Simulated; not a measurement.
## λ, α²F and ρ(T) of Tc (P6_3/mmc)

How good a conductor is Tc (P6_3/mmc) when only phonons scatter, and how much computing does the answer need?

Main program and level: unnamed code; DFT PBE, scalar-relativistic, plane waves, PAW.

## 1. Set-up

It takes space group P6_3/mmc (No. 194, hexagonal). Conventional cell: a = 2.740 Å, b = 2.740 Å, c = 4.398 Å, α = 90.00°, β = 90.00°, γ = 120.00°. Nearest to Tc lie 12 Tc at 2.71 to 2.74 Å.

## 2. Relaxation

Lattice constant and positions set the bands and the force constants, so the cell is relaxed first.

input.yaml reads:

```yaml
crystal:
  lattice:
    - [2.74, 0.0, 0.0]
    - [-1.37, 2.3729096064, 0.0]
    - [0.0, 0.0, 4.398]
  atoms:
    - { symbol: Tc, position: [0.3333333333, 0.6666666667, 0.25] }
    - { symbol: Tc, position: [0.6666666667, 0.3333333333, 0.75] }
kpoints:
  mp_grid: { grid: [12, 12, 8] }
hamiltonian:
  xc: pbe
scf:
  occupations: { method: gaussian, width: 0.1 }
output:
  forces: true
  stress: true
  eigenvalues: true
relax:
  adjacent_minimum: "off"
  f_tol: 0.005
  max_steps: 80
  cell: { stress_tol: 0.05 }
```

On the command line:

```bash
dft run input.yaml --threads 16 --pin off --max-ram 92160MiB --backend cuda --events-out ev --progress --plain --runs-dir out --max-vram 78GiB
```

Numbers of over 12 decimals in the logs are rounded to 6 here.

Output:

```text
Engine: dft, aarch64-unknown-linux-gnu
Pseudopotentials: kind: paw
Pseudopotential: Tc, paw, valence charge 15, recommended cutoff 500 eV (normal), Tc.paw
Functional definition: PBE
  parameter kappa = 0.804
  parameter beta = 0.066725
  exchange = pbe_x(kappa = kappa, mu = beta*pi^2/3)
  correlation = pbe_c(beta = beta)
[...]
Crystal: 2 atoms, lattice volume = 28.595 Å³
Basis set: ecut = 500 eV, 713 PW (Γ), exchange–correlation on 40×40×72 points (8 copies of the dense FFT grid, shifted against one another)
Bands: 19, of which v1, the nominal top of the filled ones, is band 15 counted from 1 (14 counted from 0)
Symmetry: 24 space group operations
Space group: P63/mmc (ITA 194), of the structure as read, at distance tolerance 3.1e-5 Å
k-points: 95 of 1152
Non-local potential: Tc, projectors of the file, l = 0: 3, l = 1: 3, l = 2: 2, l = 3: 2
PAW form: soft (Blöchl's): semilocal exchange-correlation on the pseudo side does not see the compensation charge
PAW one-centre angular grid: Tc, 590 points (default); XC on 64 Gauss nodes
Initial density: superposition of atomic densities (chi_scale 0.1, normalization cell)
Initial wavefunctions: pseudopotential atomic-orbital guess
[...]
Functional: x = pbe(κ = 0.804, μ = 0.219515), c = pbe(β = 0.066725)
SCF iter   1: F=—  HF=-10796.381804 eV  |F-HF|=—  |Δ(HF+E_count)|=         —  Δρ=5.54e-2  dr2=8.52e-1  ethr=3.10e-3  ⟨swp⟩=5.0  Hψ=7181  notcnv=0
preconditioner: auto → none  [metal: Δε(μ)=0.003 eV  Ē_g=5.237 eV  σ=0.100 eV  W_gap=0.02  n_scr=8 (ndim 8)  ℏωp=26.0 eV  f_vac=0.000  D(μ)=2.27/eV (n_scr^D=22)  sad-step TF]
SCF iter   2: F=—  HF=-10796.165006 eV  |F-HF|=—  |Δ(HF+E_count)|=   2.17e-1  Δρ=2.94e-2  dr2=2.37e-1  ethr=2.84e-3  ⟨swp⟩=2.0  Hψ=2909  notcnv=0
[...]
SCF iter   6: F=-10796.088088 eV  HF=-10796.088088 eV  |F-HF|=4.06e-9  |Δ(HF+E_count)|=   9.45e-8  Δρ=7.52e-6  dr2=4.77e-9  ethr=3.33e-10  ⟨swp⟩=4.8  Hψ=9427  notcnv=0
SCF 1 converged in 6 iterations: F = -10796.088088 eV  dr2 = 4.77e-9
  greatest PAW one-centre occupation: 0.990 electrons in one spin orbital (limit 2), on the Tc atom at site 0 (counted from 0), in its partial waves of l = 0
relax step   1: F+E_penalty+E_count = -10796.08808814 eV  Δ(F+E_penalty+E_count) = +0.000e0 eV  max|allowed force component| = 2.024e-17 eV/Å  Δτ_max = 0.0000 Å  P = +2.888 GPa  Ω = 28.595 Å³  (6 SCF iters, dr2 threshold 1.00e-7 eV, accepted)
[...]
Crystal: 2 atoms, lattice volume = 29.273 Å³
Basis set: ecut = 500 eV, 725 PW (Γ), exchange–correlation on 40×40×72 points (8 copies of the dense FFT grid, shifted against one another)
[...]
iter 1 solved again at ethr=1.80e-6 eV; its pass at ethr=3.10e-3 eV (dr2=5.41e-4 eV) is discarded
SCF iter   1: F=—  HF=-10796.085682 eV  |F-HF|=—  |Δ(HF+E_count)|=         —  Δρ=1.51e-3  dr2=5.80e-4  ethr=1.80e-6  ⟨swp⟩=2.2  Hψ=10015  notcnv=0
preconditioner: auto → none  [metal: Δε(μ)=0.003 eV  Ē_g=4.867 eV  σ=0.100 eV  W_gap=0.02  n_scr=8 (ndim 8)  ℏωp=25.7 eV  f_vac=0.000  D(μ)=2.39/eV (n_scr^D=22)]
SCF iter   2: F=—  HF=-10796.085450 eV  |F-HF|=—  |Δ(HF+E_count)|=   2.31e-4  Δρ=4.68e-4  dr2=2.79e-5  ethr=1.80e-6  ⟨swp⟩=2.8  Hψ=3115  notcnv=0
[...]
SCF iter   6: F=-10796.085379 eV  HF=-10796.085379 eV  |F-HF|=5.46e-12  |Δ(HF+E_count)|=  1.24e-10  Δρ=2.73e-7  dr2=5.39e-12  ethr=2.90e-12  ⟨swp⟩=1.0  Hψ=5226  notcnv=0
SCF 2 converged in 6 iterations: F = -10796.085379 eV  dr2 = 5.39e-12
  greatest PAW one-centre occupation: 0.990 electrons in one spin orbital (limit 2), on the Tc atom at site 1 (counted from 0), in its partial waves of l = 0
relax step   2: F+E_penalty+E_count = -10796.08537923 eV  Δ(F+E_penalty+E_count) = +2.709e-3 eV  max|allowed force component| = 2.313e-18 eV/Å  Δτ_max = 0.0000 Å  P = -4.038 GPa  Ω = 29.273 Å³  energy of the carried Pulay correction = -1.729e-5 eV  (6 SCF iters, dr2 threshold 2.00e-7 eV, rejected (line search))
[...]
Crystal: 2 atoms, lattice volume = 28.875 Å³
[...]
iter 1 solved again at ethr=5.65e-7 eV; its pass at ethr=3.10e-3 eV (dr2=1.70e-4 eV) is discarded
[...]
SCF iter   6: F=-10796.090687 eV  HF=-10796.090687 eV  |F-HF|=1.82e-12  |Δ(HF+E_count)|=  2.55e-11  Δρ=1.70e-7  dr2=2.34e-12  ethr=1.00e-12  ⟨swp⟩=5.0  Hψ=7756  notcnv=0
SCF 3 converged in 6 iterations: F = -10796.090687 eV  dr2 = 2.34e-12
relax step   3: F+E_penalty+E_count = -10796.09068729 eV  Δ(F+E_penalty+E_count) = -2.599e-3 eV  max|allowed force component| = 3.990e-17 eV/Å  Δτ_max = 0.0000 Å  P = -0.085 GPa  Ω = 28.875 Å³  energy of the carried Pulay correction = -7.203e-6 eV  (6 SCF iters, accepted)
[...]
relax step   4: F+E_penalty+E_count = -10796.09068976 eV  Δ(F+E_penalty+E_count) = -2.464e-6 eV  max|allowed force component| = 3.180e-17 eV/Å  Δτ_max = 0.0000 Å  P = -0.004 GPa  Ω = 28.867 Å³  energy of the carried Pulay correction = -7.004e-6 eV  (6 SCF iters, dr2 threshold 2.68e-8 eV, accepted)
[...]
iter 1 solved again at ethr=2.18e-9 eV; its pass at ethr=3.10e-3 eV (dr2=6.55e-7 eV) is discarded
SCF iter   1: F=—  HF=-10796.090700 eV  |F-HF|=—  |Δ(HF+E_count)|=         —  Δρ=1.55e-5  dr2=2.18e-9  ethr=2.18e-9  ⟨swp⟩=4.0  Hψ=13448  notcnv=0
SCF iter   2: F=—  HF=-10796.090700 eV  |F-HF|=—  |Δ(HF+E_count)|=   1.74e-7  Δρ=7.72e-6  dr2=5.01e-10  ethr=7.25e-12  ⟨swp⟩=2.3  Hψ=2981  notcnv=0
iter 3 did not close the SCF: its close was put off for the readings that it lacked (scf_convergence_deferred on its scf_iter line)
SCF iter   3: F=-10796.090700 eV  HF=-10796.090700 eV  |F-HF|=3.46e-11  |Δ(HF+E_count)|=   2.64e-8  Δρ=3.29e-7  dr2=7.31e-12  ethr=1.67e-12  ⟨swp⟩=2.3  Hψ=2749  notcnv=0
[...]
iter 6 did not close the SCF: its close was put off for the readings that it lacked (scf_convergence_deferred on its scf_iter line)
SCF iter   6: F=-10796.090700 eV  HF=-10796.090700 eV  |F-HF|=1.82e-12  |Δ(HF+E_count)|=    0.00e0  Δρ=1.54e-9  dr2=2.08e-16  ethr=1.00e-12  ⟨swp⟩=1.0  Hψ=1805  notcnv=0
SCF iter   7: F=-10796.090700 eV  HF=-10796.090700 eV  |F-HF|=1.82e-12  |Δ(HF+E_count)|=  1.82e-12  Δρ=2.43e-10  dr2=4.44e-18  ethr=1.00e-12  ⟨swp⟩=1.3  Hψ=4055  notcnv=0
SCF 5 converged in 7 iterations: F = -10796.090700 eV  dr2 = 4.44e-18
relax step   5: F+E_penalty+E_count = -10796.09069961 eV  Δ(F+E_penalty+E_count) = -9.854e-6 eV  max|allowed force component| = 3.527e-17 eV/Å  Δτ_max = 0.0000 Å  P = -0.001 GPa  Ω = 28.867 Å³  stress off target by 1.18e-2 GPa  SCF on the basis re-selected at this cell (its energy is not comparable with the rows above)  (7 SCF iters)
basis re-selected at this cell: Δ(F+E_penalty+E_count) = -9.854e-6 eV, ΔP = +0.003 GPa vs the last step (what re-selecting the basis moved, of the pressure what is left beyond the Pulay correction that the steps carried, after the strain that the cell walked since its last selection, with what the two solves' SCF thresholds leave and, on support functions, any second-order correction that the steps lacked; it is no measure of the basis error at this ecutwfc). The dense FFT grid was sized anew with the basis: this SCF ran on 24×24×36 points, the steps before it on 20×20×36, so part of this shift can come from that change (see relax.cell in the input reference). [rest of the remark cut]
SCF converged after 7 iterations
Free energy (F): -10796.090700 eV
Harris-Foulkes:  -10796.090700 eV  (|F-HF|=1.82e-12)
Internal energy: -10796.079076 eV  (E = F + TS)
E sigma→0 (E₀):  -10796.084888 eV
Entropy (-TS):   -0.011624 eV (-5.812 meV/atom)
Fermi energy:    22.117468 eV
--- Per-component energies (eV) ---
  E_band       = -103.127315
  E_kinetic    = 1247.082958
  E_local      = -2381.709801  (includes V_loc(G=0)·N_el)
  E_nonlocal   = 572.075118
  E_hartree    = 645.016625
  E_xc         = -479.030372
  E_vxc        = -589.978920  (∫ρ·V_xc dr)
  E_paw        = -6556.517245  (= ΣΔE_a)
  E_vpaw       = -240.629859  (= ΣTr[D̂ρ^β])
  E_aug_tail   = -0.000060  (compensation charges beyond the density's cutoff)
  E_ewald      = -3842.996298
  E_smearing   = -0.011624  (= −TS)
  E_closure    = -0.000000  (closes the sum)
  Σ components = -10796.090700   (vs F -10796.090700, Δ=0.00e0)
--- Forces (eV/Å), atoms counted from 1 ---
  atom   1  Tc     0.00000000     0.00000000     0.00000000
  atom   2  Tc     0.00000000    -0.00000000     0.00000000
  max |Σ_I F_I| component: 3.47e-18 eV/Å
--- Stress (GPa, compression-positive) ---
        0.004639      -0.000000       0.000000
        0.000000       0.004639      -0.000000
        0.000000       0.000000      -0.011782
  P = ⅓ Tr σ = -0.0008 GPa (-0.008 kbar)
--- Band table (eV; the first three rows and the last of 95) ---
  k-point 0: bands = [... 11 lower, 20.6042, 20.6968, 21.3177, 21.3177, 21.9991, 21.9991, 23.8118, 24.6427]
  k-point 1: bands = [... 11 lower, 20.5170, 20.6057, 21.2154, 21.2154, 22.2291, 22.2291, 23.3084, 24.6540]
  k-point 2: bands = [... 11 lower, 20.3919, 20.3919, 20.9674, 20.9674, 22.1718, 22.7607, 22.7607, 24.6165]
  k-point 94: bands = [... 11 lower, 18.8963, 20.3776, 20.3776, 22.0460, 22.0460, 24.7099, 24.7099, 31.3885]
--- Relaxed structure (4 steps of the walk, 3 accepted, 1 SCFs on fresh bases) ---
  F+E_penalty+E_count = -10796.09069961 eV   max|allowed force component| = 3.527e-17 eV/Å   (the final SCF, on the basis selected at the relaxed cell)
  cell:  # Å, volume = 28.8673 Å³
    - [2.751350, 0.0, 0.0]
    - [-1.375675, 2.382739, 0.0]
    - [0.0, 0.0, 4.403355]
  atoms:
    - { symbol: Tc, position: [0.333333, 0.666667, 0.25] }
    - { symbol: Tc, position: [0.666667, 0.333333, 0.75] }
```

Wall time 2.9 s (1 × NVIDIA GB200 with 16 threads of Arm Neoverse V2, shared host); peak memory 1.1 GiB; 8.1 s of CPU time.

The steps of the relaxation:

| step | energy less that of the first step (eV) | largest force component (eV/Å) | pressure (GPa) | volume (Å³) |
| --- | --- | --- | --- | --- |
| 1 | 0.0000 | 0.0000 | 2.89 | 28.59 |
| 2 | 0.0027 | 0.0000 | -4.04 | 29.27 |
| 3 | -0.0026 | 0.0000 | -0.09 | 28.88 |
| 4 | -0.0026 | 0.0000 | 0.00 | 28.87 |
| 5* | -0.0026 | 0.0000 | 0.00 | 28.87 |

Relaxation steps marked * repeat the geometry before them on a plane-wave basis chosen anew for their cell, so energy and pressure can jump there. Relaxation step 2 was tried and not accepted.

Forces are held to the 24 operations that the run works with; a distortion that breaks them can't arise in this run.

| conventional cell, symmetrised | before | after | change |
| --- | --- | --- | --- |
| a (Å) | 2.740 | 2.751 | +0.4 % |
| b (Å) | 2.740 | 2.751 | +0.4 % |
| c (Å) | 4.398 | 4.403 | +0.1 % |
| volume (Å³/atom) | 14.30 | 14.43 | +1.0 % |

Final coordinates:

```xyz
2
Lattice="2.7513 0.0000 0.0000 -1.3757 2.3827 0.0000 0.0000 0.0000 4.4034" Properties=species:S:1:pos:R:3 pbc="T T T"
Tc    0.0000    1.5885    1.1008
Tc    1.3757    0.7942    3.3025
```

This step gave:

```yaml
pressure: -8.35e-4 GPa
volume_per_atom: 14.43 Å³/atom
metallic_on_mesh: yes
gap_on_the_k_mesh: 0 eV
```

The largest force is now zero by symmetry and the largest stress component 0.012 GPa.

## 3. Tight relaxation

No force is left; the cell is relaxed once more with another smearing and tight thresholds.

input.yaml, the sections that differ from step 2:

```yaml
crystal:
  lattice:
    - [2.7513498793, 0.0, 0.0]
    - [-1.3756749397, 2.3827388902, 0.0]
    - [0.0, 0.0, 4.4033547095]
  atoms:
    - { symbol: Tc, position: [0.3333333333, 0.6666666667, 0.25] }
    - { symbol: Tc, position: [0.6666666667, 0.3333333333, 0.75] }
scf:
  occupations: { method: methfessel_paxton, width: 0.2 }
relax:
  adjacent_minimum: "off"
  f_tol: 0.001
  max_steps: 60
  cell: { stress_tol: 0.01 }
# kpoints, hamiltonian, output: as in step 2
```

Output:

```text
[the first part of the log is left out]
  E_hartree    = 644.922176
  E_xc         = -479.034539
  E_vxc        = -589.984614  (∫ρ·V_xc dr)
  E_paw        = -6556.516710  (= ΣΔE_a)
  E_vpaw       = -240.629808  (= ΣTr[D̂ρ^β])
  E_aug_tail   = -0.000060  (compensation charges beyond the density's cutoff)
  E_ewald      = -3843.192327
  E_smearing   = -0.000187  (= −TS)
  E_closure    = 0.000000  (closes the sum)
  Σ components = -10796.085559   (vs F -10796.085559, Δ=0.00e0)
[...]
--- Stress (GPa, compression-positive) ---
       -0.000349       0.000000       0.000000
        0.000000      -0.000349      -0.000000
        0.000000      -0.000000       0.001072
  P = ⅓ Tr σ = 0.0001 GPa (0.001 kbar)
--- Band table (eV; the first three rows and the last of 95) ---
[...]
--- Relaxed structure (3 steps of the walk, 2 accepted, 1 SCFs on fresh bases) ---
[...]
cell:  # Å, volume = 28.8629 Å³
    - [2.751168, 2.8865563968227667e-11, 0.0]
    - [-1.375584, 2.382581, 0.0]
    - [0.0, 0.0, 4.403266]
  atoms:
    - { symbol: Tc, position: [0.333333, 0.666667, 0.250000] }
    - { symbol: Tc, position: [0.666667, 0.333333, 0.750000] }
```

Wall time 2.5 s (1 × NVIDIA GB200 with 16 threads); peak memory 1.1 GiB; 6.6 s of CPU time.

Little changed from the start: no atom moved by 0.005 Å and no cell edge by 0.1 %.

Numbers from this step:

```yaml
pressure: 1.24e-4 GPa
```

The largest force is now zero by symmetry and the largest stress component 0.0011 GPa, small enough for phonons.

## 4. Resistivity: q 3×3×2, k 9×9×6, scattering 18×18×8

Phonons, couplings and the Boltzmann equation in one run.

input.yaml reads:

```yaml
crystal:
  lattice:
    - [2.7511681375, 0.0, 0.0]
    - [-1.3755840688, 2.3825814971, 0.0]
    - [0.0, 0.0, 4.4032662231]
  atoms:
    - { symbol: Tc, position: [0.3333333333, 0.6666666667, 0.25] }
    - { symbol: Tc, position: [0.6666666667, 0.3333333333, 0.75] }
kpoints:
  mp_grid: { grid: [9, 9, 6] }
hamiltonian:
  xc: pbe
scf:
  occupations: { method: methfessel_paxton, width: 0.2 }
output:
  eigenvalues: true
phonons:
  method: dfpt
  qmesh: [3, 3, 2]
  temperatures: { t_max: 1000, t_step: 50 }
  qpath:
    path:
      - [[0.0, 0.0, 0.0], [0.5, 0.0, 0.0], [0.33333333, 0.33333333, 0.0], [0.0, 0.0, 0.0], [0.0, 0.0, 0.5], [0.5, 0.0, 0.5], [0.33333333, 0.33333333, 0.5], [0.0, 0.0, 0.5]]
      - [[0.5, 0.0, 0.5], [0.5, 0.0, 0.0]]
    npoints: 6
  electrical_resistivity:
    mesh: [18, 18, 8]
    temperatures: [20.0, 50.0, 80.0, 100.0, 150.0, 200.0, 273.0, 300.0, 400.0, 500.0, 600.0, 800.0]
  superconductivity: { mesh: [18, 18, 8] }
  masses: [{ species: Tc, mass: 97.907 }]
```

Output:

```text
[the first part of the log is left out]
  E_nonlocal   = 572.077183
  E_hartree    = 644.863470
  E_xc         = -479.029343
  E_vxc        = -589.977609  (∫ρ·V_xc dr)
  E_paw        = -6556.515839  (= ΣΔE_a)
  E_vpaw       = -240.631288  (= ΣTr[D̂ρ^β])
  E_aug_tail   = -0.000060  (compensation charges beyond the density's cutoff)
  E_ewald      = -3843.192327
  E_smearing   = 0.004552  (= −TS)
  E_closure    = -0.000000  (closes the sum)
  Σ components = -10796.078844   (vs F -10796.078844, Δ=0.00e0)
--- Band table (eV; the first three rows and the last of 48) ---
  k-point 0: bands = ["-44.6503", "-44.4158", "-17.2567", "-16.1787", "-16.1787", "-15.9948", "-15.9948", "-15.9528", "14.8704", "16.7663", "20.6071", "20.6071", "20.6969", "21.3207", "21.3207", "22.0007", "22.0007", "23.8150", "24.6443"]
  k-point 1: bands = ["-44.6349", "-44.4318", "-17.1738", "-16.1665", "-16.1665", "-16.0451", "-16.0072", "-16.0072", "15.1708", "16.8551", "20.4728", "20.4728", "20.5404", "21.1463", "21.1463", "22.3864", "22.3864", "22.9711", "24.6552"]
  k-point 2: bands = ["-44.5925", "-44.4753", "-16.9443", "-16.2933", "-16.1331", "-16.1331", "-16.0411", "-16.0411", "15.9607", "17.0065", "20.2255", "20.3622", "20.3622", "20.7808", "20.7808", "21.3668", "23.1815", "23.1815", "24.5027"]
  k-point 47: bands = ["-44.3834", "-44.3834", "-16.9922", "-16.9922", "-16.7136", "-16.7136", "-16.1837", "-16.1837", "18.3477", "18.3477", "18.8992", "18.8992", "20.3802", "20.3802", "22.0486", "22.0486", "24.7108", "24.7108", "31.3932"]
--- Phonons (Γ-DFPT): 2 representative perturbations + reference (Σ response iterations 10) ---
  ASR residual: 3.123e-5 → 0.000e0 eV/Å²; symmetrization residual: 7.047e-10 eV/Å²
  ASR residual per site (eV/Å²): 3.12e-5 3.12e-5
  Γ frequencies (cm⁻¹): -63.59 0.00 0.00 0.00 141.31 141.31
--- Phonons (arbitrary-q DFPT): 6 irreducible q on the 3×3×2 mesh ---
  q = [0.0000, 0.0000, 0.0000] (star 1, of the zone-centre solve; hermiticity 1.96e-10, symmetrization 9.80e-11): -63.59 -0.00 -0.00 -0.00 141.31 141.31
  q = [0.0000, 0.0000, -0.5000] (star 1, 2 solved perturbations in 136 linear systems a pass and spin channel, the states on 48 of 486 k-point pairs; hermiticity 3.70e-10, symmetrization 1.85e-10): 92.70 92.70 92.70 92.70 207.87 207.87
  q = [0.0000, 0.3333, 0.0000] (star 6, 3 solved perturbations in 540 linear systems a pass and spin channel, the states on 180 of 486 k-point pairs; hermiticity 7.66e-10, symmetrization 6.07e-13): 94.30 122.65 146.61 164.44 198.93 210.55
  q = [0.0000, 0.3333, -0.5000] (star 6, 3 solved perturbations in 540 linear systems a pass and spin channel, the states on 180 of 486 k-point pairs; hermiticity 8.07e-10, symmetrization 7.15e-13): 140.34 140.34 141.32 141.32 209.94 209.94
  q = [0.3333, 0.3333, 0.0000] (star 2, 2 solved perturbations in 216 linear systems a pass and spin channel, the states on 76 of 486 k-point pairs; hermiticity 4.46e-10, symmetrization 2.23e-10): 163.99 164.80 172.72 172.72 211.42 211.42
  q = [0.3333, 0.3333, -0.5000] (star 2, 2 solved perturbations in 216 linear systems a pass and spin channel, the states on 76 of 486 k-point pairs; hermiticity 3.90e-10, symmetrization 1.95e-10): 45.82 45.82 197.80 197.80 212.63 212.63
  sum rule: each row above includes the acoustic sum rule's correction from the zone centre's row sums; it moved no ω² by more than (0.29 cm⁻¹)²
  mesh force constants: q→R imaginary residual 0.00e0; ASR residual 3.123e-5 → 0.000e0 eV/Å²; symmetrization residual 1.066e-14 eV/Å²
  interpolated dispersion: 50 rows × 6 modes
  density of states and harmonic sums: on the 27×27×14 q-mesh, interpolated from the force constants of a 3×3×2 supercell (no non-analytic term)
  largest difference from the sums on the solved wave vectors: F 3.27e-2 eV, S 5.12e-5 and C_V 1.85e-5 eV/K
  zero-point energy: 0.058326 eV/cell   skipped modes (ω ≤ 0): 13, of them read as no rigid motion or as one in doubt: 10 (7.349e-3 modes/cell left out, lowest -63.59 cm⁻¹)   left out of the sums: 1.27e-3 of the cell's modes: C_V's classical limit lies that fraction below 3 k_B per atom; for a crystal, a wire or a layer, F and S can be off by more, and a phonons.interpolated_qmesh denser along its periods is the remedy for the sampling
```

Wall time 2.8 s (1 × NVIDIA GB200 with 16 threads); peak memory 1.4 GiB.

The run ended with an error.

The program's message: “electrical resistivity: the mode of lowest frequency at the wavevector [0.0000, 0.0000, 0.0000] is imaginary, -63.59 cm⁻¹ (written negative): the force constants describe an unstable lattice; relax th …”

The run stops because a mode is imaginary on the scattering mesh, where no scattering rate is defined; denser k meshes, other smearings and, between solved wavevectors, finer q meshes show whether the instability is real.

(Part 1 of 4 ends here.)

[Logs are printed without paths, hosts, clocks, repeated set-up lines and the standing remarks that a program may print on its own settings, such as how far it seeks lower states.]

[Hosts, paths, dates, database ids (printed as entryN), source tags and the programs' standing remarks are cut or masked in the printed files.]
